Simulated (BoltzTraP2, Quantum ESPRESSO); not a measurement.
# YSb (invented, zincblende type): band edges, effective masses and transport, part 2 of 6

How do electrons and holes move in YSb (invented, zincblende type)? Find the band edges, their curvature and the transport coefficients against doping.

Quantum ESPRESSO 7.5; DFT PBE, scalar-relativistic, plane waves, SSSP efficiency pseudopotentials.

So far, gap on the ground-state mesh (eV): step 2 (a first look on a coarse mesh) 1.60.

### 3. Relaxing the structure

Band edges move by tens of meV for each per cent of volume, so cell and ions are relaxed before anything is read from the bands.

Input file relax.in:

```
&CONTROL
  calculation   = 'vc-relax'
  prefix        = 'x'
  outdir        = './tmp'
  pseudo_dir    = './pseudo'
  tprnfor       = .true.
  tstress       = .true.
  forc_conv_thr = 2.0d-05
  etot_conv_thr = 1.0d-07
  nstep         = 40
/
&SYSTEM
  ibrav       = 0
  nat         = 2
  ntyp        = 2
  ecutwfc     = 45.0
  ecutrho     = 360.0
  occupations = 'fixed'
  nbnd        = 15
/
&ELECTRONS
  conv_thr         = 1.0d-11
  mixing_beta      = 0.7
  electron_maxstep = 100
/
&IONS
/
&CELL
  press_conv_thr = 0.1
/
ATOMIC_SPECIES
 Y      88.9058  Y.upf
 Sb    121.7600  Sb.upf
CELL_PARAMETERS angstrom
     0.000000000    3.833610000    3.833610000
     3.833610000    0.000000000    3.833610000
     3.833610000    3.833610000    0.000000000
ATOMIC_POSITIONS crystal
 Y      0.000000000   0.000000000   0.000000000
 Sb     0.250000000   0.250000000   0.250000000
K_POINTS automatic
 6 6 6 0 0 0
```

The run is started by

```bash
$ OMP_NUM_THREADS=1 mpirun -n 4 pw.x -nk 4 -in relax.in > relax.out
```

Output:

```text
[banner, memory and clock lines left out]
Program PWSCF v.7.5

     Message from routine setup:
     using ibrav=0 with symmetry is DISCOURAGED, use correct ibrav instead

     G-vector sticks info

     bravais-lattice index     =            0
     lattice parameter (alat)  =      10.2452  a.u.
     unit-cell volume          =     760.4145 (a.u.)^3
     number of atoms/cell      =            2
     number of atomic types    =            2
     number of electrons       =        26.00
     number of Kohn-Sham states=           15
     kinetic-energy cutoff     =      45.0000  Ry
     charge density cutoff     =     360.0000  Ry
     scf convergence threshold =      1.0E-11
     mixing beta               =       0.7000
     number of iterations used =            8  plain     mixing
     energy convergence thresh.=      1.0E-07
     force convergence thresh. =      2.0E-05
     press convergence thresh. =      1.0E-01
     Exchange-correlation=  SLA  PW   PBX  PBC
                           (   1   4   3   4   0   0   0)
     nstep                     =           40

     celldm(1)=  10.245232  celldm(2)=   0.000000  celldm(3)=   0.000000
     celldm(4)=   0.000000  celldm(5)=   0.000000  celldm(6)=   0.000000

     crystal axes: (cart. coord. in units of alat)
               a(1) = (   0.000000   0.707107   0.707107 )
               a(2) = (   0.707107   0.000000   0.707107 )
               a(3) = (   0.707107   0.707107   0.000000 )

     reciprocal axes: (cart. coord. in units 2 pi/alat)
               b(1) = ( -0.707107  0.707107  0.707107 )
               b(2) = (  0.707107 -0.707107  0.707107 )
               b(3) = (  0.707107  0.707107 -0.707107 )

     PseudoPot. # 1 for Y  read from file:
     ./pseudo/Y.upf
     Pseudo is Ultrasoft + core correction, Zval = 11.0
     Using radial grid of  885 points,  6 beta functions with:
                l(1) =   0
                l(2) =   0
                l(3) =   1
                l(4) =   1
                l(5) =   2
                l(6) =   2
     Q(r) pseudized with  6 coefficients,  rinner =    1.200   1.200   1.200
                                                       1.200   1.200

     PseudoPot. # 2 for Sb read from file:
     ./pseudo/Sb.upf
     Pseudo is Ultrasoft + core correction, Zval = 15.0
     Using radial grid of  891 points,  6 beta functions with:
                l(1) =   0
                l(2) =   0
                l(3) =   1
                l(4) =   1
                l(5) =   2
                l(6) =   2
     Q(r) pseudized with  8 coefficients,  rinner =    1.350   1.350   1.350
                                                       1.350   1.350

     atomic species   valence    mass     pseudopotential
     Y                11.00    88.90580     Y ( 1.00)
     Sb               15.00   121.76000     Sb( 1.00)

     24 Sym. Ops. (no inversion) found

   Cartesian axes

     site n.     atom                  positions (alat units)
         1        Y      tau(   1) = (   0.0000000   0.0000000   0.0000000  )
         2        Sb     tau(   2) = (   0.3535534   0.3535534   0.3535534  )

     number of k points=    16
                       cart. coord. in units 2pi/alat
        k(    1) = (   0.0000000   0.0000000   0.0000000), wk =   0.0092593
        k(    2) = (   0.1178511   0.1178511  -0.1178511), wk =   0.0740741
        k(    3) = (   0.2357023   0.2357023  -0.2357023), wk =   0.0740741
        k(    4) = (  -0.3535534  -0.3535534   0.3535534), wk =   0.0370370
        k(    5) = (   0.2357023   0.0000000  -0.0000000), wk =   0.0555556
        k(    6) = (   0.3535534   0.1178511  -0.1178511), wk =   0.2222222
        k(    7) = (  -0.2357023  -0.4714045   0.4714045), wk =   0.2222222
        k(    8) = (  -0.1178511  -0.3535534   0.3535534), wk =   0.2222222
        k(    9) = (   0.0000000  -0.2357023   0.2357023), wk =   0.1111111
        k(   10) = (   0.4714045   0.0000000  -0.0000000), wk =   0.0555556
        k(   11) = (  -0.1178511  -0.5892557   0.5892557), wk =   0.2222222
        k(   12) = (  -0.0000000  -0.4714045   0.4714045), wk =   0.1111111
        k(   13) = (  -0.7071068   0.0000000   0.0000000), wk =   0.0277778
        k(   14) = (  -0.2357023  -0.4714045   0.7071068), wk =   0.2222222
        k(   15) = (  -0.1178511  -0.3535534   0.5892557), wk =   0.2222222
        k(   16) = (  -0.7071068   0.2357023   0.0000000), wk =   0.1111111

     Dense  grid:    87651 G-vectors     FFT dimensions: (  64,  64,  64)

     Smooth grid:    30923 G-vectors     FFT dimensions: (  45,  45,  45)

     Check: negative core charge=   -0.000003

     Initial potential from superposition of free atoms

     starting charge      24.9955, renormalised to      26.0000

     negative rho (up, down):  4.542E-02 0.000E+00
     Starting wfcs are   22 randomized atomic wfcs

     per-process dynamical memory:    65.7 Mb

     Self-consistent Calculation

     iteration #  1     ecut=    45.00 Ry     beta= 0.70
     Davidson diagonalization with overlap
     ethr =  1.00E-02,  avg # of iterations =  2.0

     negative rho (up, down):  4.308E-02 0.000E+00

     total energy              =    -272.34681223 Ry
     estimated scf accuracy    <       0.53318137 Ry

     iteration #  2     ecut=    45.00 Ry     beta= 0.70
     Davidson diagonalization with overlap
     ethr =  2.05E-03,  avg # of iterations =  3.1

     negative rho (up, down):  4.407E-02 0.000E+00

     total energy              =    -272.48626840 Ry
     estimated scf accuracy    <       0.03300911 Ry

     iteration #  3     ecut=    45.00 Ry     beta= 0.70
     Davidson diagonalization with overlap
     ethr =  1.27E-04,  avg # of iterations =  2.7

     negative rho (up, down):  4.390E-02 0.000E+00

     total energy              =    -272.49234106 Ry
     estimated scf accuracy    <       0.00146906 Ry

     iteration #  4     ecut=    45.00 Ry     beta= 0.70
     Davidson diagonalization with overlap
     ethr =  5.65E-06,  avg # of iterations =  6.9

     negative rho (up, down):  4.387E-02 0.000E+00

     total energy              =    -272.49295506 Ry
     estimated scf accuracy    <       0.00097818 Ry

     iteration #  5     ecut=    45.00 Ry     beta= 0.70
     Davidson diagonalization with overlap
     ethr =  3.76E-06,  avg # of iterations =  3.0

     negative rho (up, down):  4.378E-02 0.000E+00

     total energy              =    -272.49299648 Ry
     estimated scf accuracy    <       0.00012789 Ry

     iteration #  6     ecut=    45.00 Ry     beta= 0.70
     Davidson diagonalization with overlap
     ethr =  4.92E-07,  avg # of iterations =  5.0

[...]
l(1) =   0
                l(2) =   0
                l(3) =   1
                l(4) =   1
                l(5) =   2
                l(6) =   2
     Q(r) pseudized with  8 coefficients,  rinner =    1.350   1.350   1.350
                                                       1.350   1.350

     atomic species   valence    mass     pseudopotential
     Y                11.00    88.90580     Y ( 1.00)
     Sb               15.00   121.76000     Sb( 1.00)

     24 Sym. Ops. (no inversion) found

   Cartesian axes

     site n.     atom                  positions (alat units)
         1        Y      tau(   1) = (   0.0000000   0.0000000  -0.0000000  )
         2        Sb     tau(   2) = (   0.3204591   0.3204591   0.3204591  )

     number of k points=    16
                       cart. coord. in units 2pi/alat
[...]
k(    9) = (  -0.0000000  -0.2600436   0.2600436), wk =   0.1111111
        k(   10) = (   0.5200872   0.0000000  -0.0000000), wk =   0.0555556
        k(   11) = (  -0.1300218  -0.6501090   0.6501090), wk =   0.2222222
        k(   12) = (  -0.0000000  -0.5200872   0.5200872), wk =   0.1111111
        k(   13) = (  -0.7801308   0.0000000   0.0000000), wk =   0.0277778
        k(   14) = (  -0.2600436  -0.5200872   0.7801308), wk =   0.2222222
        k(   15) = (  -0.1300218  -0.3900654   0.6501090), wk =   0.2222222
        k(   16) = (  -0.7801308   0.2600436  -0.0000000), wk =   0.1111111

     Dense  grid:    65427 G-vectors     FFT dimensions: (  60,  60,  60)

     Smooth grid:    23049 G-vectors     FFT dimensions: (  40,  40,  40)

     Check: negative core charge=   -0.000004

     Initial potential from superposition of free atoms

     starting charge      24.9955, renormalised to      26.0000

[...]
Starting wfcs are   22 randomized atomic wfcs

     per-process dynamical memory:    54.9 Mb

     Self-consistent Calculation

[...]
total energy              =    -272.54481264 Ry
[...]
iteration #  9     ecut=    45.00 Ry     beta= 0.70
     Davidson diagonalization with overlap
     ethr =  4.40E-09,  avg # of iterations =  3.9

[...]
total energy              =    -272.54481301 Ry
     estimated scf accuracy    <       0.00000002 Ry

     iteration # 10     ecut=    45.00 Ry     beta= 0.70
     Davidson diagonalization with overlap
     ethr =  7.25E-11,  avg # of iterations =  3.9

[...]
total energy              =    -272.54481299 Ry
     estimated scf accuracy    <       0.00000005 Ry

     iteration # 11     ecut=    45.00 Ry     beta= 0.70
     Davidson diagonalization with overlap
     ethr =  7.25E-11,  avg # of iterations =  3.4

     negative rho (up, down):  4.255E-02 0.000E+00

     total energy              =    -272.54481300 Ry
     estimated scf accuracy    <          1.9E-09 Ry

     iteration # 12     ecut=    45.00 Ry     beta= 0.70
     Davidson diagonalization with overlap
     ethr =  7.18E-12,  avg # of iterations =  4.4

     negative rho (up, down):  4.255E-02 0.000E+00

     total energy              =    -272.54481300 Ry
     estimated scf accuracy    <          5.3E-10 Ry

     iteration # 13     ecut=    45.00 Ry     beta= 0.70
     Davidson diagonalization with overlap
     ethr =  2.05E-12,  avg # of iterations =  3.1

     negative rho (up, down):  4.255E-02 0.000E+00

     total energy              =    -272.54481300 Ry
     estimated scf accuracy    <          1.0E-11 Ry

     iteration # 14     ecut=    45.00 Ry     beta= 0.70
     Davidson diagonalization with overlap
     ethr =  1.00E-13,  avg # of iterations =  3.2

     negative rho (up, down):  4.255E-02 0.000E+00

     total energy              =    -272.54481300 Ry
     estimated scf accuracy    <          1.4E-11 Ry

     iteration # 15     ecut=    45.00 Ry     beta= 0.70
     Davidson diagonalization with overlap
     ethr =  1.00E-13,  avg # of iterations =  2.0

     negative rho (up, down):  4.255E-02 0.000E+00

     total energy              =    -272.54481300 Ry
     estimated scf accuracy    <          5.7E-13 Ry

     iteration # 16     ecut=    45.00 Ry     beta= 0.70
     Davidson diagonalization with overlap
     ethr =  1.00E-13,  avg # of iterations =  1.0

     negative rho (up, down):  4.255E-02 0.000E+00

     End of self-consistent calculation

          k = 0.0000 0.0000 0.0000 (  2891 PWs)   bands (ev):

[...]
k = 0.1300 0.1300-0.1300 (  2860 PWs)   bands (ev):

[...]
k = 0.2600 0.2600-0.2600 (  2899 PWs)   bands (ev):

[...]
k =-0.3901-0.3901 0.3901 (  2884 PWs)   bands (ev):

[...]
k = 0.2600 0.0000-0.0000 (  2874 PWs)   bands (ev):

[...]
k = 0.3901 0.1300-0.1300 (  2884 PWs)   bands (ev):

[...]
k =-0.2600-0.5201 0.5201 (  2879 PWs)   bands (ev):

[...]
k =-0.1300-0.3901 0.3901 (  2898 PWs)   bands (ev):

[...]
k =-0.0000-0.2600 0.2600 (  2882 PWs)   bands (ev):

   -37.1500 -21.4852 -21.4846 -21.4817 -21.4624 -21.4622 -17.1235 -17.1102
   -17.1054  -2.3530   4.0154   4.7663   4.9051   7.6835   8.0863

          k = 0.5201 0.0000-0.0000 (  2870 PWs)   bands (ev):

   -37.1497 -21.4831 -21.4831 -21.4796 -21.4629 -21.4617 -17.1336 -17.1143
   -17.1143  -2.1292   3.6207   5.0775   5.0775   6.9279   8.8232

          k =-0.1300-0.6501 0.6501 (  2892 PWs)   bands (ev):

   -37.1495 -21.4826 -21.4825 -21.4775 -21.4630 -21.4618 -17.1408 -17.1192
   -17.1161  -1.9871   3.6138   4.8846   5.1689   6.9038   8.0293

          k =-0.0000-0.5201 0.5201 (  2894 PWs)   bands (ev):

   -37.1495 -21.4831 -21.4826 -21.4770 -21.4626 -21.4621 -17.1400 -17.1227
   -17.1135  -1.9862   3.9963   4.2996   5.1322   7.1004   7.9905

          k =-0.7801 0.0000 0.0000 (  2874 PWs)   bands (ev):

   -37.1494 -21.4821 -21.4821 -21.4773 -21.4632 -21.4616 -17.1440 -17.1184
   -17.1184  -1.9389   3.4276   5.2493   5.2493   6.7178   7.8995

          k =-0.2600-0.5201 0.7801 (  2902 PWs)   bands (ev):

   -37.1496 -21.4836 -21.4831 -21.4783 -21.4627 -21.4620 -17.1367 -17.1178
   -17.1125  -2.0810   3.7906   4.6577   5.0779   7.2843   8.0043

          k =-0.1300-0.3901 0.6501 (  2886 PWs)   bands (ev):

   -37.1495 -21.4831 -21.4826 -21.4770 -21.4626 -21.4621 -17.1405 -17.1209
   -17.1148  -1.9862   3.9695   4.3393   5.1260   7.0761   7.9689

          k =-0.7801 0.2600-0.0000 (  2888 PWs)   bands (ev):

   -37.1494 -21.4826 -21.4822 -21.4768 -21.4629 -21.4619 -17.1416 -17.1208
   -17.1185  -1.9397   3.7626   4.6246   5.1908   6.7783   7.9185

     highest occupied, lowest unoccupied level (ev):     5.2493    6.7178

!    total energy              =    -272.54481300 Ry
     estimated scf accuracy    <          2.0E-14 Ry

     The total energy is the sum of the following terms:
     one-electron contribution =    -147.26043262 Ry
     hartree contribution      =      81.62974123 Ry
     xc contribution           =     -65.96826879 Ry
     ewald contribution        =    -140.94585282 Ry

     convergence has been achieved in  16 iterations

     negative rho (up, down):  4.255E-02 0.000E+00

     Forces acting on atoms (cartesian axes, Ry/au):

     atom    1 type  1   force =     0.00000000    0.00000000    0.00000000
     atom    2 type  2   force =     0.00000000    0.00000000    0.00000000

     Total force =     0.000000     Total SCF correction =     0.000000

     Computing stress (Cartesian axis) and pressure

     negative rho (up, down):  4.255E-02 0.000E+00
          total   stress  (Ry/bohr**3)                   (kbar)     P=       -1.17
  -0.00000792   0.00000000   0.00000000           -1.17        0.00        0.00
   0.00000000  -0.00000792  -0.00000000            0.00       -1.17       -0.00
   0.00000000  -0.00000000  -0.00000792            0.00       -0.00       -1.17

     XML data file, charge density, pseudopotentials, collected wavefunctions
```

Wall time 1.9 min (4 MPI ranks of Arm Neoverse V1, shared host); peak memory 0.16 GiB; 7.5 min of CPU time.

Relaxation path:

| step | energy less that of the first step (eV) | largest force (eV/Å) | volume (Å³) |
| --- | --- | --- | --- |
| 1 | 0.0000 | 0.0000 | 112.68 |
| 2 | -0.1340 | 0.0000 | 109.15 |
| 3 | -0.3157 | 0.0000 | 103.99 |
| 4 | -0.5353 | 0.0000 | 96.56 |
| 5 | -0.7074 | 0.0000 | 86.09 |
| 6 | -0.7134 | 0.0000 | 83.43 |
| 7 | -0.7138 | 0.0000 | 83.93 |
| 8 | -0.7138 | 0.0000 | 83.91 |
| 9 | -0.7041 | 0.0000 | 83.91 |

| conventional cell, symmetrised | before | after | change |
| --- | --- | --- | --- |
| a (Å) | 7.667 | 6.950 | -9.4 % |
| b (Å) | 7.667 | 6.950 | -9.4 % |
| c (Å) | 7.667 | 6.950 | -9.4 % |
| volume (Å³/atom) | 56.34 | 41.95 | -25.5 % |

Final coordinates:

```
Y Sb
1.0
     0.00000    3.47477    3.47477
     3.47477    0.00000    3.47477
     3.47477    3.47477    0.00000
Y Sb
1 1
Direct
  0.00000 0.00000 0.00000
  0.25000 0.25000 0.25000
```

Numbers from this step:

```yaml
free_energy: -3708.1611 eV
energy_per_atom: -1854.0805 eV
volume_per_atom: 41.95 Å³
pressure: -0.1170 GPa
gap_on_the_ground_state_mesh: 1.469 eV
```

The cell shrank by 25.5 % in volume.

(Continued in part 3 of 6.)

[Launcher and loader lines and one remark on files are left out of these logs.]

[Logs are printed without paths, hosts, clocks, repeated set-up lines and the standing remarks that a program may print on its own settings, such as how far it seeks lower states.]

[Hosts, paths, dates, database ids (printed as entryN), source tags and the programs' standing remarks are cut or masked in the printed files.]
